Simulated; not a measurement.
# Calculated records

```json
{"subject": "2H-MoTe2 bilayer (2H stacking) in a perpendicular field", "lattice_ang": [[3.5003, -0.0, -0.0], [-1.7502, 3.0314, -0.0], [0.0, 0.0, 28.4849]], "atoms": [["Te", 0.3333, 0.6667, 0.316], ["Mo", 0.0, 1.0, 0.3797], ["Te", 0.3333, 0.6667, 0.4436], ["Te", 0.0, 1.0, 0.5564], ["Mo", 0.3333, 0.6667, 0.6203], ["Te", 0.0, 1.0, 0.684]], "method": "plane-wave DFT, PBE-D3(BJ), built-in PAW (and 1 further level or step)", "program": "unnamed code", "settings_of_one_run": "cutoff 420 eV, 18×18×1 k-mesh, smearing width 0.02585 eV, 2 layers, stack 2H-MoTe2 bilayer (2H stacking), PAW set soft 2", "cost": "12 runs, 4.8 min in all on 4 threads of AMD EPYC 9R14 (Zen 4), shared host (the runs of this entry)", "notes": "The program’s warnings: xc potential rough in thin density. Semilocal functionals give gaps that are too small, and excitons are not included. Spin-orbit coupling is left out, which matters for the bands of elements this heavy.", "results": {"gap_without_field": "0.830 eV", "ionisation_energy_upper_face": "4.67 eV", "electron_affinity_upper_face": "3.84 eV", "equivalent_conductor_thickness_atoms_held": "12.7 Å"}}
```

```json
{"subject": "Antimonene bilayer (AA') in a perpendicular field", "lattice_ang": [[4.0661, -0.0, 0.0], [-2.0331, 3.5214, 0.0], [0.0, 0.0, 25.3458]], "atoms": [["Sb", 0.6667, 0.3333, 0.3551], ["Sb", 0.3333, 0.6667, 0.4203], ["Sb", 0.3333, 0.6667, 0.5797], ["Sb", 0.6667, 0.3333, 0.6449]], "method": "plane-wave DFT, PBE-D3(BJ), built-in PAW (and 1 further level or step)", "program": "unnamed code", "settings_of_one_run": "cutoff 420 eV, 12×12×1 k-mesh, smearing width 0.02585 eV, 2 layers, stack antimonene bilayer (AA'), PAW set soft 2", "cost": "12 runs, 2.3 min in all on 4 threads of AMD EPYC 9R14 (Zen 4), shared host (the runs of this entry)", "notes": "The program’s warnings: xc potential rough in thin density. Semilocal functionals give gaps that are too small, and excitons are not included. Spin-orbit coupling is left out, which matters for the bands of elements this heavy.", "results": {"gap_without_field": "0.880 eV", "ionisation_energy_upper_face": "4.68 eV", "electron_affinity_upper_face": "3.80 eV", "equivalent_conductor_thickness_atoms_held": "9.32 Å"}}
```

[Logs are printed without paths, hosts, clocks, repeated set-up lines and the standing remarks that a program may print on its own settings, such as how far it seeks lower states.]

[Hosts, paths, dates, database ids (printed as entryN), source tags and the programs' standing remarks are cut or masked in the printed files.]

[Maps of the electrostatic potential energy from the program leave out the sawtooth potential of an applied field or a dipole correction, so their vacuum need not be flat; planar profiles and work functions include it.]
